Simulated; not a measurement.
# Scatterers in a linear Be chain, part 2 of 4

Aim: how strongly do single defects scatter electrons in this chain?

DFT LDA, plane waves, PAW; relaxation of a chain's period (the session's first sound run).

So far. Step 2 (Relaxation of atoms and period): The cell's length comes to 2.138 Å with no moment. That is +20 % against the start, more than a small adjustment.

## (3) The wire at its relaxed period

This step: DFT LDA, plane waves, PAW; channels and complex bands of a perfect chain.

At the relaxed period the Bloch states of the perfect chain are found at each energy: those that move forward count the open channels, and those that decay describe how a disturbance dies away inside the wire itself. An energy step of 0.035 eV is under the 0.039 eV that the program asks for its thermal average at 300 K.

Contents of input.yaml:

```yaml
crystal:
  lattice:
    - [7.5, 0.0, 0.0]
    - [0.0, 7.5, 0.0]
    - [0.0, 0.0, 2.138256]
  atoms:
    - { symbol: Be, position: [0.5, 0.5, 0.0] }
kpoints:
  mp_grid: { grid: [1, 1, 38] }
scf:
  occupations: { method: fermi_dirac, width: 0.05 }
hamiltonian:
  xc: lda
output:
  transmission:
    e_range: [-2, 2]
    de: 0.035
    kmesh: [1, 1]
    reduced_basis: true
    leads: [[0, 0]]
```

Launch:

```
> dft run input.yaml --threads 4 --pin off --max-ram 8192MiB --backend cpu --events-out ev --progress --plain --runs-dir out
```

Numbers of over 12 decimals in the logs are rounded to 6 here.

The log of the run:

```text
[...]
Crystal: 1 atoms, lattice volume = 120.277 Å³
Basis set: ecut = 420 eV, 2351 PW (Γ)
Bands: 5, of which v1, the nominal top of the filled ones, is band 1 counted from 1 (0 counted from 0)
Symmetry: 16 space group operations
[...]
k-points: 20 of 38
[...]
SCF iter   1: F=—  HF=-85.529943 eV  |F-HF|=—  |Δ(HF+E_count)|=         —  Δρ=4.31e-3  dr2=3.48e-2  ethr=1.77e-3  ⟨swp⟩=5.0  Hψ=1089  notcnv=0
[...]
SCF iter   6: F=-85.522100 eV  HF=-85.522100 eV  |F-HF|=2.67e-9  |Δ(HF+E_count)|=   2.04e-7  Δρ=1.65e-6  dr2=5.21e-9  ethr=5.00e-9  ⟨swp⟩=3.5  Hψ=493  notcnv=0
SCF 1 converged in 6 iterations: F = -85.522100 eV  dr2 = 5.21e-9
[...]
transmission: 3 of 18 steps passed
transmission: 6 of 18 steps passed
[...]
transmission: 18 of 18 steps passed
Second SCF, for the conductance: iteration 1, dr2 1.347e-4 eV
Second SCF, for the conductance: iteration 2, dr2 1.007e-5 eV
Second SCF, for the conductance: iteration 3, dr2 1.296e-7 eV
Second SCF, for the conductance: iteration 4, dr2 8.272e-11 eV
transmission: 3 of 18 steps passed
transmission: 6 of 18 steps passed
[...]
transmission: 18 of 18 steps passed
SCF converged after 6 iterations
Free energy (F): -85.522100 eV
[...]
Internal energy: -85.518310 eV  (E = F + TS)
E sigma→0 (E₀):  -85.520205 eV
Entropy (-TS):   -0.003790 eV (-3.790 meV/atom)
Fermi energy:    -2.520902 eV
[...]
--- Band table (eV; the first three rows and the last of 20) ---
[...]
--- Transmission ---
  basis      : 497 plane waves across, 3 finite elements along
  points     : 1, standing for a mesh of 1 x 1
  filling    : by a second SCF (4 iterations) under fermi_dirac of width 0.025852 eV on a mesh of 1 x 1 x 49, whose Fermi level is -2.485714 eV
  energies   : 115 from -2.000000 to 1.990000 eV about the Fermi level, 0.035000 eV apart; the leads are filled to 0.000000 eV, and channels, transmission and decay are at -0.005000 eV
  crystal 0  : Be1, at the sites [0, 0], period 2.1383 Å: whole cells are its period
    offset         : up to 0.0000 Å between an atom of the period and one for which it stands
    filled         : 0.0 meV over the level at which it is neutral
    channels       : 0.000000e0 a spin
    conductance    : 1.9407e12 S/m² at 300 K; may be off by some 0.4 % by where its bands' edges are placed, 0.0 % from the distance to neutral
    slowest decay  : 0.1103 /Å at (0.0000, 0.0000)
```

The job ended after 10 s (4 threads of Arm Neoverse V1, shared host; peak memory 0.35 GiB; 33 s of CPU time).

Reading the cycles: dr2 is the Hartree energy of the density residual (eV), the measure of convergence; HF is the Harris–Foulkes estimate of the energy, which meets the free energy F at convergence.

This step gave:

```yaml
channels_at_the_energy_nearest_the_fermi_level_one_spin: 0
conductance_of_the_lead_as_this_run_defines_it: 0.01409 G₀
slowest_decay_in_the_lead_at_the_energy_nearest_the_fermi_level: 0.1103 Å⁻¹
band_gap: 0.2869 eV
```

Table of open channels of the lead, one spin by energy, zero at the Fermi level:

```
energy (eV)  open channels of the lead, one spin
     -2.000                                    1
     -1.895                                    1
     -1.790                                    1
     -1.685                                    1
     -1.615                                    1
     -1.510                                    1
     -1.405                                    1
     -1.300                                    1
     -1.195                                    1
     -1.090                                    1
     -0.985                                    1
     -0.915                                    1
     -0.810                                    1
     -0.705                                    1
     -0.600                                    1
     -0.495                                    1
     -0.390                                    1
     -0.285                                    1
     -0.215                                    1
     -0.110                                    0
     -0.005                                    0
      0.100                                    0
      0.205                                    2
      0.310                                    2
      0.415                                    2
      0.485                                    2
      0.590                                    2
      0.695                                    2
      0.800                                    2
      0.905                                    2
      1.010                                    2
      1.115                                    2
      1.185                                    2
      1.290                                    2
      1.395                                    2
      1.500                                    2
      1.605                                    2
      1.710                                    2
      1.815                                    2
      1.885                                    2
```

The slowest values at each energy, most degenerate partners merged, listed up to 1.5 1/Å. Im kz of the slowest decaying states against energy, zero at the Fermi level:

```
energy (eV)  decay 1 (Å⁻¹)  decay 2 (Å⁻¹)  decay 3 (Å⁻¹)  decay 4 (Å⁻¹)
     -2.000          0.762           1.15           1.26           1.43
     -1.790          0.724           1.12           1.23           1.41
     -1.615          0.691           1.10           1.22           1.39
     -1.405          0.649           1.07           1.19           1.37
     -1.195          0.604           1.04           1.17           1.35
     -0.985          0.555           1.02           1.15           1.33
     -0.810          0.510          0.991           1.12           1.31
     -0.600          0.452          0.961           1.10           1.29
     -0.390          0.383          0.930           1.07           1.27
     -0.215          0.316          0.904           1.05           1.25
     -0.005          0.110          0.207          0.871           1.03
      0.205          0.178          0.837          0.999           1.21
      0.415          0.221          0.801          0.971           1.19
      0.590          0.248          0.770          0.947           1.17
      0.800          0.273          0.731          0.918           1.14
      1.010          0.292          0.690          0.887           1.12
      1.185          0.305          0.654          0.861           1.10
      1.395          0.317          0.607          0.828           1.07
      1.605          0.326          0.556          0.794           1.04
      1.815          0.332          0.500          0.759           1.02
```

By hand: the program gives 1.9407 × 10^12 S/m² over the cell's cross-section of 56.25 Å² = 5.625 × 10^-19 m², so one cell conducts 1.092 × 10^-6 S. Divided by G0 = 2e²/h = 7.748 × 10^-5 S this is 0.0141 G0, a resistance of 916 kΩ.

At the computed energy nearest the Fermi level there are 0 channels a spin, and the thermal average gives 0.0141 G₀; the gap is 0.29 eV.

## (4) Relaxing the junction, 18 atoms, defect HH set into the chain

This step: DFT LDA, plane waves, PAW; relaxation of a junction in a chain, ends held.

System of this step: linear Be chain, HH set into the chain. The cell holds 18 atoms: 16 Be and 2 H. Its edges and angles: a = 7.500 Å, b = 7.500 Å, c = 35.689 Å, α = 90.0°, β = 90.0°, γ = 90.0°. Regions: held atoms, 7 atoms (7 Be); free atoms, 11 atoms (9 Be and 2 H). Vacuum lies along a and b. The structure's axis is c.

11 atoms at the defect are free to relax, while 7 stay where the perfect chain has them, so that the ends still repeat as a lead.

Contents of input.yaml:

```yaml
crystal:
  lattice:
    - [7.5, 0.0, 0.0]
    - [0.0, 7.5, 0.0]
    - [0.0, 0.0, 35.689496]
  atoms:
    - { symbol: Be, position: [0.5, 0.5, 0.0] }
    - { symbol: Be, position: [0.5, 0.5, 0.059912754] }
    - { symbol: Be, position: [0.5, 0.5, 0.119825508] }
    - { symbol: Be, position: [0.5, 0.5, 0.179738262] }
    - { symbol: Be, position: [0.5, 0.5, 0.239651017] }
    - { symbol: Be, position: [0.5, 0.5, 0.299563771] }
    - { symbol: Be, position: [0.5, 0.5, 0.359476525] }
    - { symbol: Be, position: [0.5, 0.5, 0.419389279] }
    - { symbol: Be, position: [0.5, 0.5, 0.479302033] }
    - { symbol: Be, position: [0.5, 0.5, 0.580610721] }
    - { symbol: Be, position: [0.5, 0.5, 0.640523475] }
    - { symbol: Be, position: [0.5, 0.5, 0.700436229] }
    - { symbol: Be, position: [0.5, 0.5, 0.760348983] }
    - { symbol: Be, position: [0.5, 0.5, 0.820261738] }
    - { symbol: Be, position: [0.5, 0.5, 0.880174492] }
    - { symbol: Be, position: [0.5, 0.5, 0.940087246] }
    - { symbol: H, position: [0.5, 0.5, 0.513107498] }
    - { symbol: H, position: [0.5, 0.5, 0.536924029] }
kpoints:
  mp_grid: { grid: [1, 1, 2] }
scf:
  occupations: { method: fermi_dirac, width: 0.05 }
hamiltonian:
  xc: lda
relax:
  constraints: [{ sites: [0, 1, 2, 3, 13, 14, 15] }]
  f_tol: 0.03
  max_steps: 40
```

The log of the run:

```text
[...]
Crystal: 18 atoms, lattice volume = 2007.534 Å³
Basis set: ecut = 420 eV, 39223 PW (Γ)
Bands: 35, of which v1, the nominal top of the filled ones, is band 17 counted from 1 (16 counted from 0)
Symmetry: 8 space group operations
[...]
k-points: 2
[...]
SCF iter   1: F=—  HF=-1397.845702 eV  |F-HF|=—  |Δ(HF+E_count)|=         —  Δρ=5.26e-3  dr2=9.53e-1  ethr=1.77e-3  ⟨swp⟩=19.5  Hψ=706  notcnv=0  defer=1
[...]
SCF iter   8: F=-1397.613067 eV  HF=-1397.613075 eV  |F-HF|=7.54e-6  |Δ(HF+E_count)|=   6.22e-6  Δρ=9.79e-6  dr2=8.82e-6  ethr=6.62e-8  ⟨swp⟩=5.0  Hψ=193  notcnv=0
SCF 1 converged in 8 iterations: F = -1397.613067 eV  dr2 = 8.82e-6
[...]
relax step   1: F+E_penalty+E_count = -1397.61306748 eV  Δ(F+E_penalty+E_count) = +0.000e0 eV  max|allowed force component| = 5.532e0 eV/Å  Δτ_max = 0.0000 Å  (8 SCF iters, dr2 threshold 2.25e-5 eV, accepted)
[...]
SCF iter   6: F=-1398.855576 eV  HF=-1398.855640 eV  |F-HF|=6.45e-5  |Δ(HF+E_count)|=   9.41e-6  Δρ=3.16e-5  dr2=8.80e-5  ethr=2.94e-7  ⟨swp⟩=4.0  Hψ=238  notcnv=0
SCF 2 converged in 6 iterations: F = -1398.855576 eV  dr2 = 8.80e-5
[...]
relax step   2: F+E_penalty+E_count = -1398.85557597 eV  Δ(F+E_penalty+E_count) = -1.243e0 eV  max|allowed force component| = 3.176e0 eV/Å  Δτ_max = 0.1924 Å  (6 SCF iters, dr2 threshold 1.00e-4 eV, accepted)
[...]
SCF iter   7: F=-1399.389072 eV  HF=-1399.389083 eV  |F-HF|=1.11e-5  |Δ(HF+E_count)|=   1.47e-5  Δρ=8.78e-6  dr2=1.27e-5  ethr=2.43e-7  ⟨swp⟩=4.0  Hψ=176  notcnv=0
SCF 3 converged in 7 iterations: F = -1399.389072 eV  dr2 = 1.27e-5
[...]
relax step   3: F+E_penalty+E_count = -1399.38907197 eV  Δ(F+E_penalty+E_count) = -5.335e-1 eV  max|allowed force component| = 1.063e0 eV/Å  Δτ_max = 0.1987 Å  (7 SCF iters, dr2 threshold 1.00e-4 eV, accepted)
[...]
relax step   4: F+E_penalty+E_count = -1399.58594408 eV  Δ(F+E_penalty+E_count) = -1.969e-1 eV  max|allowed force component| = 3.918e-1 eV/Å  Δτ_max = 0.1907 Å  (6 SCF iters, dr2 threshold 1.00e-4 eV, accepted)
[...]
relax step   5: F+E_penalty+E_count = -1399.59322440 eV  Δ(F+E_penalty+E_count) = -7.280e-3 eV  max|allowed force component| = 1.604e-1 eV/Å  Δτ_max = 0.0178 Å  (5 SCF iters, dr2 threshold 1.72e-5 eV, accepted)
[...]
relax step   6: F+E_penalty+E_count = -1399.59626393 eV  Δ(F+E_penalty+E_count) = -3.040e-3 eV  max|allowed force component| = 7.742e-3 eV/Å  Δτ_max = 0.0177 Å  (6 SCF iters, dr2 threshold 3.50e-6 eV, accepted)
[...]
SCF iter   4: F=-1399.596266 eV  HF=-1399.596266 eV  |F-HF|=4.13e-8  |Δ(HF+E_count)|=   1.70e-7  Δρ=7.76e-7  dr2=5.48e-8  ethr=2.94e-10  ⟨swp⟩=3.5  Hψ=241  notcnv=0
SCF 7 converged in 4 iterations: F = -1399.596266 eV  dr2 = 5.48e-8
[...]
relax step   7: F+E_penalty+E_count = -1399.59626560 eV  Δ(F+E_penalty+E_count) = -1.677e-6 eV  max|allowed force component| = 7.533e-3 eV/Å  Δτ_max = 0.0000 Å  (4 SCF iters, accepted)
SCF converged after 4 iterations
Free energy (F): -1399.596266 eV
[...]
Internal energy: -1399.542205 eV  (E = F + TS)
E sigma→0 (E₀):  -1399.569235 eV
Entropy (-TS):   -0.054061 eV (-3.003 meV/atom)
Fermi energy:    -2.650746 eV
[...]
--- Forces (eV/Å), atoms counted from 1 ---
  atom   1  Be     0.00000000     0.00000000     0.00022627
  atom   2  Be     0.00000000     0.00000000    -0.00129311
  atom   3  Be    -0.00000000     0.00000000    -0.00149358
  atom   4  Be     0.00000000     0.00000000    -0.54743352
  atom   5  Be    -0.00000000     0.00000000    -0.00028284
  atom   6  Be    -0.00000000     0.00000000    -0.00120891
  atom   7  Be    -0.00000000     0.00000000    -0.00084608
  atom   8  Be    -0.00000000     0.00000000    -0.00672467
  atom   9  Be    -0.00000000     0.00000000     0.00370057
  atom  10  Be     0.00000000     0.00000000    -0.00242770
  atom  11  Be     0.00000000     0.00000000     0.00216191
  atom  12  Be     0.00000000     0.00000000     0.00108283
  atom  13  Be    -0.00000000     0.00000000     0.00066093
  atom  14  Be    -0.00000000     0.00000000     0.54768333
  atom  15  Be     0.00000000     0.00000000     0.00213060
  atom  16  Be     0.00000000     0.00000000     0.00175187
  atom  17  H      0.00000000     0.00000000     0.00753302
  atom  18  H      0.00000000     0.00000000    -0.00523264
  max |Σ_I F_I| component: 1.17e-5 eV/Å
--- Relaxed structure (7 steps of the walk, 7 accepted, 0 SCFs on fresh bases) ---
  F+E_penalty+E_count = -1399.59626560 eV   max|allowed force component| = 7.533e-3 eV/Å
  atoms:
    - { symbol: Be, position: [0.5, 0.5, 0.0] }
    - { symbol: Be, position: [0.5, 0.5, 0.059912754] }
    - { symbol: Be, position: [0.5, 0.5, 0.119825508] }
    - { symbol: Be, position: [0.5, 0.5, 0.179738262] }
    - { symbol: Be, position: [0.5, 0.5, 0.237411] }
    - { symbol: Be, position: [0.5, 0.5, 0.295096] }
    - { symbol: Be, position: [0.5, 0.5, 0.352784] }
    - { symbol: Be, position: [0.5, 0.5, 0.410408] }
    - { symbol: Be, position: [0.5, 0.5, 0.467674] }
    - { symbol: Be, position: [0.5, 0.5, 0.590016] }
    - { symbol: Be, position: [0.5, 0.5, 0.647291] }
    - { symbol: Be, position: [0.5, 0.5, 0.704908] }
    - { symbol: Be, position: [0.5, 0.5, 0.762586] }
    - { symbol: Be, position: [0.5, 0.5, 0.820261738] }
    - { symbol: Be, position: [0.5, 0.5, 0.880174492] }
    - { symbol: Be, position: [0.5, 0.5, 0.940087246] }
    - { symbol: H, position: [0.5, 0.5, 0.504866] }
    - { symbol: H, position: [0.5, 0.5, 0.552821] }
```

Wall time 14 s (4 threads); peak memory 1.4 GiB.

The steps of the relaxation:

```
step  energy less that of the first step (eV)  largest force component (eV/Å)
   1                                   0.0000                          5.5315
   2                                  -1.2425                          3.1762
   3                                  -1.7760                          1.0626
   4                                  -1.9729                          0.3918
   5                                  -1.9802                          0.1604
   6                                  -1.9832                          0.0077
   7                                  -1.9832                          0.0075
```

The run keeps the 8 symmetry operations that it works with, so distortions that break them were not tested.

The atoms that moved most (Å):

```
atom     dx     dy      dz  length
 H18  0.000  0.000   0.567   0.567
 Be9  0.000  0.000  -0.415   0.415
Be10  0.000  0.000   0.336   0.336
 Be8  0.000  0.000  -0.321   0.321
 H17  0.000  0.000  -0.294   0.294
Be11  0.000  0.000   0.242   0.242
 Be7  0.000  0.000  -0.239   0.239
Be12  0.000  0.000   0.160   0.160
```

Numbers from this step:

```
energy at zero smearing : -1399.5692 eV
```

The largest force component on a free atom ends at 0.008 eV/Å, under the limit of 0.03. The first H ends nearest to Be at 1.33 Å.

[end of part 2 of 4]

[Logs are printed without paths, hosts, clocks, repeated set-up lines and the standing remarks that a program may print on its own settings, such as how far it seeks lower states.]

[Hosts, paths, dates, database ids (printed as entryN), source tags and the programs' standing remarks are cut or masked in the printed files.]
